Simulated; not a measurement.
# Sc/GaN/Zr: the effect of an inserted layer, part 3 of 3

What does a monolayer at the interface do to tunnelling in Sc/GaN/Zr? The lower electrode is Sc hcp(0001), the upper one Zr hcp(0001); the barrier is GaN zinc blende(111) (whole bilayers). In the first transport cell, after relaxation, the nearest pair of electrode and barrier is Sc–N at 2.04 Å, along the normal, at the lower face and Zr–Ga at 3.14 Å, at a slant, at the upper one. Added layers are forced onto the same net, whatever their own spacing. All share a net of side 3.32 Å, which strains the lower electrode by +0.0 %, the upper one by +2.8 % and the barrier by +3.2 %, against typed lattice constants near PBE's. The first steps treat the bulk electrodes alone.

PBE DFT, plane waves, PAW files (the session's first sound run).

So far, transmission at the Fermi level (a spin, zone mean): step 5 (the open system: T(E), inserted clean, atomic planes in the barrier 6) 0.00104; step 6 (conductance, inserted clean, atomic planes in the barrier 6) 7.5e-4; step 8 (T(E) of the junction, inserted 1 monolayer of Ti at the left face, gap between …) 0.00112; step 9 (conductance, inserted 1 monolayer of Ti at the left face, gap between the …) 9.0e-4.

### 11. The open system: T(E), inserted 1 monolayer of Hf at the left face, gap between the electrodes 13.07 Å

This step: PBE DFT, plane waves, PAW files; ballistic transmission by layer matching between semi-infinite leads.

System of this step: Sc/1 monolayer of Hf/GaN/Zr. The cell holds 29 atoms: 11 Sc, 1 Hf, 3 N, 3 Ga and 11 Zr. Cell: a = 3.320 Å, b = 3.320 Å, c = 78.354 Å, α = 90.0°, β = 90.0°, γ = 120.0°. Regions: left electrode, 11 atoms (11 Sc); barrier, 7 atoms (1 Hf, 3 N and 3 Ga); right electrode, 11 atoms (11 Zr). Vacuum lies along c.

input.yaml

```yaml
crystal:
  lattice:
    - [3.32, 0.0, 0.0]
    - [-1.66, 2.8752043406, 0.0]
    - [0.0, 0.0, 78.3539812534]
  atoms:
    - { symbol: Sc, position: [0.33333333, 0.66666667, 0.0893381534] }
    - { symbol: Sc, position: [0.0, 0.0, 0.12241272] }
    - { symbol: Sc, position: [0.33333333, 0.66666667, 0.1554872865] }
    - { symbol: Sc, position: [0.0, 0.0, 0.188561853] }
    - { symbol: Sc, position: [0.33333333, 0.66666667, 0.2216364195] }
    - { symbol: Sc, position: [0.0, 0.0, 0.254710986] }
    - { symbol: Sc, position: [0.33333333, 0.66666667, 0.2877855525] }
    - { symbol: Sc, position: [0.0, 0.0, 0.320860119] }
    - { symbol: Sc, position: [0.33333333, 0.66666667, 0.3539346855] }
    - { symbol: Sc, position: [0.0, 0.0, 0.387009252] }
    - { symbol: Sc, position: [0.33333333, 0.66666667, 0.4213184139] }
    - { symbol: Hf, position: [0.66666667, 0.33333333, 0.4544648129] }
    - { symbol: "N", position: [0.66666667, 0.33333333, 0.4807230586] }
    - { symbol: Ga, position: [0.0, 0.0, 0.4889912138] }
    - { symbol: "N", position: [0.0, 0.0, 0.5136809081] }
    - { symbol: Ga, position: [0.33333333, 0.66666667, 0.5222421271] }
    - { symbol: "N", position: [0.33333333, 0.66666667, 0.5469818061] }
    - { symbol: Ga, position: [0.66666667, 0.33333333, 0.5565267977] }
    - { symbol: Zr, position: [0.0, 0.0, 0.5881681838] }
    - { symbol: Zr, position: [0.66666667, 0.33333333, 0.619531465] }
    - { symbol: Zr, position: [0.0, 0.0, 0.6518792852] }
    - { symbol: Zr, position: [0.66666667, 0.33333333, 0.6842271054] }
    - { symbol: Zr, position: [0.0, 0.0, 0.7165749255] }
    - { symbol: Zr, position: [0.66666667, 0.33333333, 0.7489227457] }
    - { symbol: Zr, position: [0.0, 0.0, 0.7812705659] }
    - { symbol: Zr, position: [0.66666667, 0.33333333, 0.813618386] }
    - { symbol: Zr, position: [0.0, 0.0, 0.8459662062] }
    - { symbol: Zr, position: [0.66666667, 0.33333333, 0.8783140264] }
    - { symbol: Zr, position: [0.0, 0.0, 0.9106618466] }
kpoints:
  mp_grid: { grid: [12, 12, 1] }
scf:
  occupations: { method: fermi_dirac, width: 0.1 }
  max_iter: 150
hamiltonian:
  xc: pbe
output:
  transmission:
    kmesh: [12, 12]
    e_range: [-3, 3]
    de: 0.1
    leads: [[4, 6], [23, 25]]
  dos: { projected: true, e_range: [-6, 5], de: 0.05 }
  write_potential: true
  write_density: true
  volumetric_format: npy
```

The run is started by

```bash
dft run input.yaml --threads 4 --pin off --max-ram 12288MiB --backend cpu --events-out ev --progress --plain --runs-dir out
```

Run time: 6 min. Hardware: 4 threads of Arm Neoverse V2, shared host; peak memory 4.9 GiB; 21 min of CPU time.

One spin. Table of transmission, zone mean by energy, zero at the Fermi level:

energy (eV), transmission, zone mean and a bar:
```
    -3.00      0.082 ##################
    -2.90      0.139 ##############################
    -2.80      0.136 #############################
    -2.70      0.111 ########################
    -2.50      0.020 ####
    -2.40      0.058 #############
    -2.20      0.016 ###
    -2.00      0.013 ###
    -1.90      0.001 
    -1.70      0.004 #
    -1.50      0.002 
    -1.40      0.002 
    -1.20      0.023 #####
    -1.10      0.026 ######
    -0.90      0.012 ###
    -0.70      0.004 #
    -0.60      0.023 #####
    -0.40      0.002 
    -0.20      0.000 
    -0.10      0.001 
     0.00      0.001 
     0.10      0.005 #
     0.20      0.005 #
     0.40      0.002 
     0.60      0.006 #
     0.70      0.006 #
     0.90      0.004 #
     1.10      0.038 ########
     1.20      0.080 #################
     1.40      0.027 ######
     1.50      0.016 ####
     1.70      0.022 #####
     1.90      0.010 ##
     2.00      0.005 #
     2.20      0.002 
     2.40      0.002 
     2.50      0.002 
     2.70      0.006 #
     2.80      0.015 ###
     3.00      0.042 #########
```

At the Fermi level the transmission is 0.0013, as a zone mean for one spin on this coarse mesh. In the worse lead the potential repeats within 49 meV, which the program flags as too much for a lead, so G carries that doubt.

### 12. Conductance, inserted 1 monolayer of Hf at the left face, gap between the electrodes 13.07 Å

input.yaml: that of step 11 with these lines changed.

```diff
@@ -44,9 +44,5 @@
   transmission:
-    kmesh: [12, 12]
-    e_range: [-3, 3]
-    de: 0.1
+    kmesh: [30, 30]
+    e_range: [-0.26, 0.27]
+    de: 0.0375
     leads: [[4, 6], [23, 25]]
-  dos: { projected: true, e_range: [-6, 5], de: 0.05 }
-  write_potential: true
-  write_density: true
-  volumetric_format: npy
```

Run time: 9.8 min. Hardware: 4 threads; peak memory 4.1 GiB.

G = 1.1e12 S/m² (1/G = 0.916 Ω µm²), 1.7 times the clean junction, a change inside the error estimates. The largest error estimate is 73 %, from the leads' potential steps. In the worse lead the potential repeats within 49 meV, which the program flags as too much for a lead, so G carries that doubt.

### 13. The runs side by side

This step: Conductance with and without an inserted layer.

No new run: the results side by side.

Ladder, by row:

```tsv
level	run	G (S/m²)	resistance beyond half of each lead's own (Ω µm²)	core seconds
clean	converged	6.31e11	1.583	1436
1 monolayer of Ti at the left face	converged	7.72e11	1.294	1633
1 monolayer of Hf at the left face	converged	1.09e12	0.9151	1757
```

### 14. The same cell, other settings

This step: PBE DFT, plane waves, PAW files; ballistic transmission by layer matching between semi-infinite leads; changed: output.transmission.leads = null, output.transmission.e_range = [-5, 2], output.transmission.de = 0.05.

System of this step: Sc/GaN/Zr. The cell holds 28 atoms: 11 Sc, 3 N, 3 Ga and 11 Zr. Cell: a = 3.320 Å, b = 3.320 Å, c = 75.622 Å, α = 90.0°, β = 90.0°, γ = 120.0°. Regions: left electrode, 11 atoms (11 Sc); barrier, 6 atoms (3 N and 3 Ga); right electrode, 11 atoms (11 Zr). Vacuum lies along c.

This run repeats an earlier one, its twin (the spectrum run, 6 atomic planes between the electrodes, clean), with three settings changed (output.transmission.e_range, output.transmission.de, output.transmission.leads; files written aside). It is meant to test what the energy window and step decide and whether the program finds a usable lead, or takes the one named. Where the input is shown as a difference, that is against the step before, not the twin.

input.yaml

```yaml
crystal:
  lattice:
    - [3.32, 0.0, 0.0]
    - [-1.66, 2.8752043406, 0.0]
    - [0.0, 0.0, 75.6221840028]
  atoms:
    - { symbol: Sc, position: [0.33333333, 0.66666667, 0.0925654303] }
    - { symbol: Sc, position: [0.0, 0.0, 0.1268347918] }
    - { symbol: Sc, position: [0.33333333, 0.66666667, 0.1611041534] }
    - { symbol: Sc, position: [0.0, 0.0, 0.1953735149] }
    - { symbol: Sc, position: [0.33333333, 0.66666667, 0.2296428764] }
    - { symbol: Sc, position: [0.0, 0.0, 0.263912238] }
    - { symbol: Sc, position: [0.33333333, 0.66666667, 0.2981815995] }
    - { symbol: Sc, position: [0.0, 0.0, 0.3324509611] }
    - { symbol: Sc, position: [0.33333333, 0.66666667, 0.3667203226] }
    - { symbol: Sc, position: [0.0, 0.0, 0.4009896841] }
    - { symbol: Sc, position: [0.33333333, 0.66666667, 0.4353206988] }
    - { symbol: "N", position: [0.33333333, 0.66666667, 0.4622612938] }
    - { symbol: Ga, position: [0.66666667, 0.33333333, 0.4706993168] }
    - { symbol: "N", position: [0.66666667, 0.33333333, 0.4965234323] }
    - { symbol: Ga, position: [0.0, 0.0, 0.5050156213] }
    - { symbol: "N", position: [0.0, 0.0, 0.5308835503] }
    - { symbol: Ga, position: [0.33333333, 0.66666667, 0.5405231748] }
    - { symbol: Zr, position: [0.66666667, 0.33333333, 0.573333198] }
    - { symbol: Zr, position: [0.33333333, 0.66666667, 0.6057873116] }
    - { symbol: Zr, position: [0.66666667, 0.33333333, 0.6393036736] }
    - { symbol: Zr, position: [0.33333333, 0.66666667, 0.6728200356] }
    - { symbol: Zr, position: [0.66666667, 0.33333333, 0.7063363976] }
    - { symbol: Zr, position: [0.33333333, 0.66666667, 0.7398527597] }
    - { symbol: Zr, position: [0.66666667, 0.33333333, 0.7733691217] }
    - { symbol: Zr, position: [0.33333333, 0.66666667, 0.8068854837] }
    - { symbol: Zr, position: [0.66666667, 0.33333333, 0.8404018457] }
    - { symbol: Zr, position: [0.33333333, 0.66666667, 0.8739182077] }
    - { symbol: Zr, position: [0.66666667, 0.33333333, 0.9074345697] }
kpoints:
  mp_grid: { grid: [12, 12, 1] }
scf:
  occupations: { method: fermi_dirac, width: 0.1 }
  max_iter: 150
hamiltonian:
  xc: pbe
output:
  transmission: { kmesh: [12, 12], e_range: [-5, 2], de: 0.05 }
  dos: { projected: true, e_range: [-6, 5], de: 0.05 }
  write_potential: true
  write_density: true
  volumetric_format: npy
```

Elapsed: 9 min, on 4 threads; peak memory 4.3 GiB; 29 min of CPU time.

This number moved little. The transmission at the Fermi level, both spins, is 0.00207 against 0.00207 in the twin: no change within 1 %, at 1.7 times the CPU time.

The two runs compared:

```tsv
quantity	this run	sound run	difference
transmission at the Fermi level (a spin, zone mean)	0.0010358	0.0010358	-1.4e-10
```

### 15. Outcome

| Item | Value |
| --- | --- |
| conductance, clean | 6.3e11 S/m² |
| conductance, 1 monolayer of Ti at the left face | 7.7e11 S/m² |
| conductance, 1 monolayer of Hf at the left face | 1.1e12 S/m² |

In words: With 1 monolayer of Ti at the left face the conductance is 1.2 times that of the clean junction, a change inside the error estimates. With 1 monolayer of Hf at the left face the conductance is 1.7 times that of the clean junction, a change inside the error estimates. The program's largest error estimate on these conductances is 73 %, from the leads' potential steps, in the run that gave 1.1e12 S/m². In 2 of these 3 runs a lead's potential steps by more than 25 meV, which the program flags as too much. No spin-orbit coupling, phonons, disorder or image charges enter; the interfaces are ordered, one cell wide and lattice-matched by strain. Semilocal gaps are too small, which can bring a band edge of the barrier nearer to the Fermi level than it is.

[Logs are printed without paths, hosts, clocks, repeated set-up lines and the standing remarks that a program may print on its own settings, such as how far it seeks lower states.]

[Hosts, paths, dates, database ids (printed as entryN), source tags and the programs' standing remarks are cut or masked in the printed files.]
